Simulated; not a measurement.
# CO on Pd(111): change of the work function, part 2 of 5

Aim: the work function of Pd(111) at several coverages of CO (fcc site), and the dipole that each adsorbate carries.

Plane-wave DFT, PBE-D3(BJ), built-in PAW.

So far, work function, upper face (eV): step 2 (the clean slab) 5.25.

### 3. The covered slab, k-mesh 4×4×1, coverage 0.111 ML

System of this step: CO/Pd(111). The cell holds 38 atoms: 36 Pd, 1 C and 1 O. Its edges and angles: a = 8.252 Å, b = 8.252 Å, c = 27.369 Å, α = 90.0°, β = 90.0°, γ = 60.0°. Vacuum lies along c.

The clean slab as it ended is repeated in the plane and the adsorbate is set on one face; the cell's size fixes the coverage, and the k-mesh shrinks with it to keep the sampling density about even. Adsorbate and upper layers relax, since the dipole depends on the height.

Input file input.yaml:

```yaml
crystal:
  lattice:
    - [8.2519361365, 0.0, 0.0]
    - [4.1259680682, 7.1463863246, 0.0]
    - [0.0, 0.0, 27.3685838625]
  atoms:
    - { symbol: Pd, position: [0.0, 0.0, 0.3288441976] }
    - { symbol: Pd, position: [0.1111111111, 0.1111111111, 0.4109051679] }
    - { symbol: Pd, position: [0.2222222222, 0.2222222222, 0.4928521143] }
    - { symbol: Pd, position: [0.0, 0.0, 0.5758164] }
    - { symbol: Pd, position: [0.0, 0.3333333333, 0.3288441976] }
    - { symbol: Pd, position: [0.1111111111, 0.4444444444, 0.4109051679] }
    - { symbol: Pd, position: [0.2222222222, 0.5555555556, 0.4928521143] }
    - { symbol: Pd, position: [0.0, 0.3333333333, 0.5758164] }
    - { symbol: Pd, position: [0.0, 0.6666666667, 0.3288441976] }
    - { symbol: Pd, position: [0.1111111111, 0.7777777778, 0.4109051679] }
    - { symbol: Pd, position: [0.2222222222, 0.8888888889, 0.4928521143] }
    - { symbol: Pd, position: [0.0, 0.6666666667, 0.5758164] }
    - { symbol: Pd, position: [0.3333333333, 0.0, 0.3288441976] }
    - { symbol: Pd, position: [0.4444444444, 0.1111111111, 0.4109051679] }
    - { symbol: Pd, position: [0.5555555556, 0.2222222222, 0.4928521143] }
    - { symbol: Pd, position: [0.3333333333, 0.0, 0.5758164] }
    - { symbol: Pd, position: [0.3333333333, 0.3333333333, 0.3288441976] }
    - { symbol: Pd, position: [0.4444444444, 0.4444444444, 0.4109051679] }
    - { symbol: Pd, position: [0.5555555556, 0.5555555556, 0.4928521143] }
    - { symbol: Pd, position: [0.3333333333, 0.3333333333, 0.5758164] }
    - { symbol: Pd, position: [0.3333333333, 0.6666666667, 0.3288441976] }
    - { symbol: Pd, position: [0.4444444444, 0.7777777778, 0.4109051679] }
    - { symbol: Pd, position: [0.5555555556, 0.8888888889, 0.4928521143] }
    - { symbol: Pd, position: [0.3333333333, 0.6666666667, 0.5758164] }
    - { symbol: Pd, position: [0.6666666667, 0.0, 0.3288441976] }
    - { symbol: Pd, position: [0.7777777778, 0.1111111111, 0.4109051679] }
    - { symbol: Pd, position: [0.8888888889, 0.2222222222, 0.4928521143] }
    - { symbol: Pd, position: [0.6666666667, 0.0, 0.5758164] }
    - { symbol: Pd, position: [0.6666666667, 0.3333333333, 0.3288441976] }
    - { symbol: Pd, position: [0.7777777778, 0.4444444444, 0.4109051679] }
    - { symbol: Pd, position: [0.8888888889, 0.5555555556, 0.4928521143] }
    - { symbol: Pd, position: [0.6666666667, 0.3333333333, 0.5758164] }
    - { symbol: Pd, position: [0.6666666667, 0.6666666667, 0.3288441976] }
    - { symbol: Pd, position: [0.7777777778, 0.7777777778, 0.4109051679] }
    - { symbol: Pd, position: [0.8888888889, 0.8888888889, 0.4928521143] }
    - { symbol: Pd, position: [0.6666666667, 0.6666666667, 0.5758164] }
    - { symbol: C, position: [0.1111111111, 0.1111111111, 0.6287714391] }
    - { symbol: O, position: [0.1111111111, 0.1111111111, 0.6711558024] }
kpoints:
  mp_grid: { grid: [4, 4, 1] }
hamiltonian:
  xc: pbe
  dispersion: d3bj
scf:
  occupations: { method: fermi_dirac, width: 0.1 }
  convergence: { dr2_threshold: 1.0e-08 }
efield:
  axis: 3
  dipole_correction: true
  ramp_position: 0.97
  ramp_width: 0.06
relax:
  f_tol: 0.02
  max_steps: 60
  constraints:
    - { sites: [0, 1, 4, 5, 8, 9, 12, 13, 16, 17, 20, 21, 24, 25, 28, 29, 32, 33] }
output:
  bader: true
  write_potential: true
  write_density: true
  volumetric_format: npy
```

The run is started by

```console
$ dft run input.yaml --threads 4 --pin off --max-ram 12288MiB --backend cpu --events-out ev --progress --plain --runs-dir out
```

Numbers of over 12 decimals in the logs are rounded to 6 here.

The log of the run:

```text
[...]
Crystal: 38 atoms, lattice volume = 1613.967 Å³
Basis set: ecut = 420 eV, 31573 PW (Γ), exchange–correlation on 120×120×384 points (8 copies of the dense FFT grid, shifted against one another)
Bands: 395, of which v1, the nominal top of the filled ones, is band 329 counted from 1 (328 counted from 0)
Symmetry: 6 space group operations
[...]
k-points: 4 of 16 (time reversal used)
[...]
SCF iter   1: F=—  HF=-251850.794278 eV  |F-HF|=—  |Δ(HF+E_count)|=         —  Δρ=9.08e-3  dr2=8.82e0  ethr=1.77e-3  p=-0.173 e·Å  D=-1.94e-2 V/Å  ΔV_dip=0.53 eV  dr2_dipole=1.04e-1  V_vac-E_F(+/−)=5.43/4.90 eV  ⟨swp⟩=7.2  Hψ=6914  notcnv=0  defer=88
[...]
SCF iter  14: F=-251850.542729 eV  HF=-251850.542729 eV  |F-HF|=2.07e-8  |Δ(HF+E_count)|=   5.42e-8  Δρ=3.89e-7  dr2=5.52e-9  ethr=1.52e-12  p=-0.120 e·Å  D=-1.35e-2 V/Å  ΔV_dip=0.37 eV  dr2_dipole=3.88e-10  V_vac-E_F(+/−)=5.60/5.23 eV  ⟨swp⟩=8.2  Hψ=9248  notcnv=0
SCF 1 converged in 14 iterations: F = -251850.542729 eV  dr2 = 5.52e-9
[...]
relax step   1: F+E_penalty+E_count = -251850.54272910 eV  Δ(F+E_penalty+E_count) = +0.000e0 eV  max|allowed force component| = 2.247e0 eV/Å  Δτ_max = 0.0000 Å  (14 SCF iters, accepted)
[...]
SCF iter  12: F=-251850.632320 eV  HF=-251850.632320 eV  |F-HF|=2.74e-8  |Δ(HF+E_count)|=   6.14e-8  Δρ=5.28e-7  dr2=8.09e-9  ethr=1.52e-12  p=-0.143 e·Å  D=-1.60e-2 V/Å  ΔV_dip=0.44 eV  dr2_dipole=2.02e-11  V_vac-E_F(+/−)=5.67/5.24 eV  ⟨swp⟩=7.8  Hψ=9722  notcnv=0
SCF 2 converged in 12 iterations: F = -251850.632320 eV  dr2 = 8.09e-9
[...]
relax step   2: F+E_penalty+E_count = -251850.63231994 eV  Δ(F+E_penalty+E_count) = -8.959e-2 eV  max|allowed force component| = 1.277e0 eV/Å  Δτ_max = 0.0742 Å  (12 SCF iters, accepted)
SCF iter   1: F=—  HF=-251850.679999 eV  |F-HF|=—  |Δ(HF+E_count)|=         —  Δρ=3.81e-3  dr2=1.07e-1  ethr=1.97e-4  p=-0.143 e·Å  D=-1.60e-2 V/Å  ΔV_dip=0.44 eV  dr2_dipole=2.56e-3  V_vac-E_F(+/−)=5.67/5.24 eV  ⟨swp⟩=3.8  Hψ=4066  notcnv=0  defer=131
[...]
SCF iter  12: F=-251850.663408 eV  HF=-251850.663408 eV  |F-HF|=1.63e-8  |Δ(HF+E_count)|=   3.57e-8  Δρ=3.64e-7  dr2=4.24e-9  ethr=1.52e-12  p=-0.162 e·Å  D=-1.81e-2 V/Å  ΔV_dip=0.50 eV  dr2_dipole=4.28e-12  V_vac-E_F(+/−)=5.73/5.24 eV  ⟨swp⟩=8.2  Hψ=9415  notcnv=0
SCF 3 converged in 12 iterations: F = -251850.663408 eV  dr2 = 4.24e-9
[...]
relax step   3: F+E_penalty+E_count = -251850.66340845 eV  Δ(F+E_penalty+E_count) = -3.109e-2 eV  max|allowed force component| = 3.985e-1 eV/Å  Δτ_max = 0.1017 Å  (12 SCF iters, accepted)
[...]
relax step   4: F+E_penalty+E_count = -251850.66933049 eV  Δ(F+E_penalty+E_count) = -5.922e-3 eV  max|allowed force component| = 1.526e-1 eV/Å  Δτ_max = 0.0237 Å  (10 SCF iters, accepted)
SCF iter   1: F=—  HF=-251850.667094 eV  |F-HF|=—  |Δ(HF+E_count)|=         —  Δρ=8.13e-5  dr2=8.70e-5  ethr=4.64e-8  p=-0.163 e·Å  D=-1.83e-2 V/Å  ΔV_dip=0.50 eV  dr2_dipole=2.29e-6  V_vac-E_F(+/−)=5.74/5.24 eV  ⟨swp⟩=4.5  Hψ=3422  notcnv=0  defer=146
[...]
SCF iter   8: F=-251850.669483 eV  HF=-251850.669483 eV  |F-HF|=6.69e-9  |Δ(HF+E_count)|=   3.15e-8  Δρ=1.73e-7  dr2=1.00e-9  ethr=1.52e-12  p=-0.161 e·Å  D=-1.81e-2 V/Å  ΔV_dip=0.49 eV  dr2_dipole=4.76e-11  V_vac-E_F(+/−)=5.73/5.24 eV  ⟨swp⟩=8.0  Hψ=8901  notcnv=0
SCF 5 converged in 8 iterations: F = -251850.669483 eV  dr2 = 1.00e-9
relax step   5: F+E_penalty+E_count = -251850.66948301 eV  Δ(F+E_penalty+E_count) = -1.525e-4 eV  max|allowed force component| = 1.420e-3 eV/Å  Δτ_max = 0.0010 Å  (8 SCF iters, accepted)
NSCF: frozen V_eff on 4 k-points
[...]
SCF converged after 8 iterations
Free energy (F): -251850.669483 eV
[...]
Internal energy: -251848.332118 eV  (E = F + TS)
E sigma→0 (E₀):  -251849.500800 eV
Entropy (-TS):   -2.337365 eV (-61.510 meV/atom)
Fermi energy:    2.970504 eV
Dipole field:    D = -0.018076 V/Å  (p = -0.161225 e·Å, saw-weighted, corrected)
Work function:   Φ+ = 5.7308 eV   Φ− = 5.2361 eV
[...]
--- Forces (eV/Å), atoms counted from 1 ---
  atom   1  Pd    -0.00009482    -0.00005474    -0.13388838
  atom   2  Pd    -0.00000000     0.00000000     0.22802230
  atom   3  Pd    -0.00083298    -0.00048092     0.00141990
  atom   4  Pd    -0.00001441    -0.00000832     0.00051676
  atom   5  Pd    -0.00000000     0.00010949    -0.13388838
  atom   6  Pd    -0.03492815    -0.00044585     0.14849400
  atom   7  Pd     0.00008868    -0.00005120    -0.00017104
  atom   8  Pd    -0.00000000     0.00001664     0.00051676
  atom   9  Pd     0.01725701    -0.00996334    -0.13513642
  atom  10  Pd    -0.01707795     0.03047159     0.14849400
  atom  11  Pd    -0.00000000     0.00096184     0.00141990
  atom  12  Pd     0.00055410    -0.00031991    -0.00040620
  atom  13  Pd     0.00009482    -0.00005474    -0.13388838
  atom  14  Pd    -0.01785019    -0.03002574     0.14849400
  atom  15  Pd    -0.00000000     0.00010239    -0.00017104
  atom  16  Pd     0.00001441    -0.00000832     0.00051676
  atom  17  Pd     0.00788226     0.00455083    -0.14552907
  atom  18  Pd    -0.00000000     0.00000000     0.11727227
  atom  19  Pd    -0.00008868    -0.00005120    -0.00017104
  atom  20  Pd    -0.00057162    -0.00033003    -0.00036947
  atom  21  Pd     0.00000000    -0.00910165    -0.14552907
  atom  22  Pd     0.01707795     0.03047159     0.14849400
  atom  23  Pd    -0.00030897     0.00017838    -0.00068260
  atom  24  Pd    -0.00000000     0.00066005    -0.00036947
  atom  25  Pd    -0.00000000     0.01992668    -0.13513642
  atom  26  Pd     0.01785019    -0.03002574     0.14849400
  atom  27  Pd     0.00083298    -0.00048092     0.00141990
  atom  28  Pd    -0.00000000     0.00063982    -0.00040620
  atom  29  Pd    -0.00788226     0.00455083    -0.14552907
  atom  30  Pd     0.03492815    -0.00044585     0.14849400
  atom  31  Pd     0.00000000    -0.00035676    -0.00068260
  atom  32  Pd     0.00057162    -0.00033003    -0.00036947
  atom  33  Pd    -0.01725701    -0.00996334    -0.13513642
  atom  34  Pd     0.00000000     0.00000000     0.00715963
  atom  35  Pd     0.00030897     0.00017838    -0.00068260
  atom  36  Pd    -0.00055410    -0.00031991    -0.00040620
  atom  37  C     -0.00000000     0.00000000    -0.00075015
  atom  38  O      0.00000000     0.00000000     0.00006740
  max |Σ_I F_I| component: 4.10e-6 eV/Å
--- Band table (eV) ---
  k-point 0: bands = [... 325 lower, 2.6547, 2.7138, 2.7138, 2.7317, 2.7372, 2.7844, 2.7844, 2.7990, ... 62 higher]
  k-point 1: bands = [... 325 lower, 2.8148, 2.8282, 2.8477, 2.8611, 2.9157, 2.9559, 2.9634, 2.9711, ... 62 higher]
  k-point 2: bands = [... 325 lower, 2.9121, 2.9325, 2.9345, 2.9941, 3.0256, 3.0978, 3.0988, 3.1219, ... 62 higher]
  k-point 3: bands = [... 325 lower, 2.9270, 2.9444, 2.9657, 2.9719, 2.9881, 3.0057, 3.0330, 3.1226, ... 62 higher]
--- Relaxed structure (5 steps of the walk, 5 accepted, 0 SCFs on fresh bases) ---
  F+E_penalty+E_count = -251850.66948301 eV   max|allowed force component| = 1.420e-3 eV/Å
  atoms:
    - { symbol: Pd, position: [1.1111098030925776e-11, 1.1111098030925776e-11, 0.328844] }
    - { symbol: Pd, position: [0.111111, 0.111111, 0.410905] }
    - { symbol: Pd, position: [0.222087, 0.222087, 0.493218] }
    - { symbol: Pd, position: [-0.00112133, -0.00112133, 0.578408] }
    - { symbol: Pd, position: [1.1111084274872951e-11, 0.333333, 0.328844] }
    - { symbol: Pd, position: [0.111111, 0.444444, 0.410905] }
    - { symbol: Pd, position: [0.222035, 0.555649, 0.492647] }
    - { symbol: Pd, position: [-0.00112133, 0.335576, 0.578408] }
    - { symbol: Pd, position: [-2.2222224060897133e-11, 0.666667, 0.328844] }
    - { symbol: Pd, position: [0.111111, 0.777778, 0.410905] }
    - { symbol: Pd, position: [0.222087, 0.889159, 0.493218] }
    - { symbol: Pd, position: [0.00011889, 0.666607, 0.575849] }
    - { symbol: Pd, position: [0.333333, 1.1111098030925776e-11, 0.328844] }
    - { symbol: Pd, position: [0.444444, 0.111111, 0.410905] }
    - { symbol: Pd, position: [0.555649, 0.222035, 0.492647] }
    - { symbol: Pd, position: [0.335576, -0.00112133, 0.578408] }
    - { symbol: Pd, position: [0.333333, 0.333333, 0.328844] }
    - { symbol: Pd, position: [0.444444, 0.444444, 0.410905] }
    - { symbol: Pd, position: [0.555649, 0.555649, 0.492647] }
    - { symbol: Pd, position: [0.334612, 0.334612, 0.575583] }
    - { symbol: Pd, position: [0.333333, 0.666667, 0.328844] }
    - { symbol: Pd, position: [0.444444, 0.777778, 0.410905] }
    - { symbol: Pd, position: [0.554847, 0.889243, 0.493254] }
    - { symbol: Pd, position: [0.334612, 0.664110, 0.575583] }
    - { symbol: Pd, position: [0.666667, -2.2222238060419916e-11, 0.328844] }
    - { symbol: Pd, position: [0.777778, 0.111111, 0.410905] }
    - { symbol: Pd, position: [0.889159, 0.222087, 0.493218] }
    - { symbol: Pd, position: [0.666607, 0.00011889, 0.575849] }
    - { symbol: Pd, position: [0.666667, 0.333333, 0.328844] }
    - { symbol: Pd, position: [0.777778, 0.444444, 0.410905] }
    - { symbol: Pd, position: [0.889243, 0.554847, 0.493254] }
    - { symbol: Pd, position: [0.664110, 0.334612, 0.575583] }
    - { symbol: Pd, position: [0.666667, 0.666667, 0.328844] }
    - { symbol: Pd, position: [0.777778, 0.777778, 0.410905] }
    - { symbol: Pd, position: [0.889243, 0.889243, 0.493254] }
    - { symbol: Pd, position: [0.666607, 0.666607, 0.575849] }
    - { symbol: C, position: [0.111111, 0.111111, 0.625780] }
    - { symbol: O, position: [0.111111, 0.111111, 0.669017] }
--- Bader charges: 38 sites ---
  site symbol  charge [e]  shift [e]
     0     Pd     -0.0325     0.0000
     1     Pd      0.0313     0.0000
     2     Pd      0.0218     0.0000
     3     Pd      0.0675     0.0023
     4     Pd     -0.0325     0.0000
     5     Pd      0.0333     0.0000
     6     Pd      0.0300     0.0000
     7     Pd      0.0675     0.0023
     8     Pd     -0.0276     0.0000
     9     Pd      0.0333     0.0000
    10     Pd      0.0218     0.0000
    11     Pd     -0.0373     0.0000
    12     Pd     -0.0325     0.0000
    13     Pd      0.0333     0.0000
    14     Pd      0.0300     0.0000
    15     Pd      0.0675     0.0023
    16     Pd     -0.0334     0.0000
    17     Pd      0.0333     0.0000
    18     Pd      0.0300     0.0000
    19     Pd     -0.0220     0.0000
    20     Pd     -0.0334     0.0000
    21     Pd      0.0333     0.0000
    22     Pd      0.0092     0.0000
    23     Pd     -0.0220     0.0000
    24     Pd     -0.0276     0.0000
    25     Pd      0.0333     0.0000
    26     Pd      0.0218     0.0000
    27     Pd     -0.0373     0.0000
    28     Pd     -0.0334     0.0000
    29     Pd      0.0333     0.0000
    30     Pd      0.0092     0.0000
    31     Pd     -0.0220     0.0000
    32     Pd     -0.0276     0.0000
    33     Pd      0.0277     0.0000
    34     Pd      0.0092     0.0000
    35     Pd     -0.0373     0.0000
    36      C      0.8293     0.0026
    37      O     -1.0486     0.0042
  estimated error of the sums over rays = 5.6e-4 e
```

Wall time 11 min (4 threads of Arm Neoverse V2, shared host); peak memory 8.5 GiB.

Step by step:

| step | energy less that of the first step (eV) | largest force component (eV/Å) |
| --- | --- | --- |
| 1 | 0.0000 | 2.2473 |
| 2 | -0.0896 | 1.2774 |
| 3 | -0.1207 | 0.3985 |
| 4 | -0.1266 | 0.1526 |
| 5 | -0.1268 | 0.0014 |

The run keeps the 6 symmetry operations that it works with, so distortions that break them were not tested.

The atoms that moved most (Å):

| atom | dx | dy | dz | length |
| --- | --- | --- | --- | --- |
| C37 | 0.000 | 0.000 | -0.082 | 0.082 |
| Pd4 | -0.014 | -0.008 | 0.071 | 0.073 |
| Pd16 | 0.014 | -0.008 | 0.071 | 0.073 |
| Pd8 | 0.000 | 0.016 | 0.071 | 0.073 |
| O38 | 0.000 | 0.000 | -0.059 | 0.059 |
| Pd24 | 0.000 | -0.018 | -0.006 | 0.019 |
| Pd32 | -0.016 | 0.009 | -0.006 | 0.019 |
| Pd20 | 0.016 | 0.009 | -0.006 | 0.019 |

The relaxed structure:

```
Pd C O
1.0
     8.25194    0.00000    0.00000
     4.12597    7.14639    0.00000
     0.00000    0.00000   27.36858
Pd C O
36 1 1
Direct
  0.00000 0.00000 0.32884
  0.11111 0.11111 0.41091
  0.22209 0.22209 0.49322
  0.99888 0.99888 0.57841
  0.00000 0.33333 0.32884
  0.11111 0.44444 0.41091
  0.22204 0.55565 0.49265
  0.99888 0.33558 0.57841
  0.00000 0.66667 0.32884
  0.11111 0.77778 0.41091
  0.22209 0.88916 0.49322
  0.00012 0.66661 0.57585
  0.33333 0.00000 0.32884
  0.44444 0.11111 0.41091
  0.55565 0.22204 0.49265
  0.33558 0.99888 0.57841
  0.33333 0.33333 0.32884
  0.44444 0.44444 0.41091
  0.55565 0.55565 0.49265
  0.33461 0.33461 0.57558
  0.33333 0.66667 0.32884
  0.44444 0.77778 0.41091
  0.55485 0.88924 0.49325
  0.33461 0.66411 0.57558
  0.66667 0.00000 0.32884
  0.77778 0.11111 0.41091
  0.88916 0.22209 0.49322
  0.66661 0.00012 0.57585
  0.66667 0.33333 0.32884
  0.77778 0.44444 0.41091
  0.88924 0.55485 0.49325
  0.66411 0.33461 0.57558
  0.66667 0.66667 0.32884
  0.77778 0.77778 0.41091
  0.88924 0.88924 0.49325
  0.66661 0.66661 0.57585
  0.11111 0.11111 0.62578
  0.11111 0.11111 0.66902
```

Numbers from this step:

```yaml
energy_at_zero_smearing: -251849.5008 eV
work_function_upper_face: 5.731 eV
work_function_lower_face: 5.236 eV
dipole_along_the_normal: -0.1612 e·Å
step_between_the_vacuum_levels: 0.4947 eV
```

Running mean over 2.246 Å of the planar mean; the ramp of the sawtooth is left out. Table of electron's electrostatic potential energy less the Fermi level by z:

| z (Å) | electron's electrostatic potential energy less the Fermi level (eV) |
| --- | --- |
| 3.5 | 5.24 |
| 4.0 | 5.24 |
| 4.5 | 5.24 |
| 5.0 | 5.23 |
| 5.5 | 5.22 |
| 6.0 | 5.18 |
| 6.5 | 5.02 |
| 7.0 | 4.39 |
| 7.5 | 1.78 |
| 8.0 | -3.12 |
| 8.5 | -7.03 |
| 9.0 | -8.26 |
| 9.5 | -8.44 |
| 10.0 | -8.50 |
| 10.5 | -8.53 |
| 11.0 | -8.59 |
| 11.5 | -8.63 |
| 12.0 | -8.62 |
| 12.5 | -8.61 |
| 13.0 | -8.62 |
| 13.5 | -8.58 |
| 14.0 | -8.39 |
| 14.5 | -8.15 |
| 15.0 | -8.21 |
| 15.5 | -8.43 |
| 16.0 | -8.35 |
| 16.5 | -6.31 |
| 17.0 | -1.67 |
| 17.5 | 2.30 |
| 18.0 | 3.96 |
| 18.5 | 4.74 |
| 19.0 | 5.13 |
| 19.5 | 5.46 |
| 20.0 | 5.68 |
| 20.5 | 5.72 |
| 21.0 | 5.73 |
| 21.5 | 5.73 |
| 22.0 | 5.73 |
| 22.5 | 5.73 |
| 23.0 | 5.73 |
| 23.5 | 5.73 |
| 24.0 | 5.73 |

The relaxation took 5 steps and lowered the energy by 0.13 eV; the largest force on the free atoms ends at 0.0014 eV/Å.

The covered face has 5.73 eV, +0.48 eV against the clean one; the bare back face has moved by -0.00 eV, a measure of how thin the slab is.

(Part 2 of 5 ends here.)

[Logs are printed without paths, hosts, clocks, repeated set-up lines and the standing remarks that a program may print on its own settings, such as how far it seeks lower states.]

[Hosts, paths, dates, database ids (printed as entryN), source tags and the programs' standing remarks are cut or masked in the printed files.]

[Maps of the electrostatic potential energy from the program leave out the sawtooth potential of an applied field or a dipole correction, so their vacuum need not be flat; planar profiles and work functions include it.]
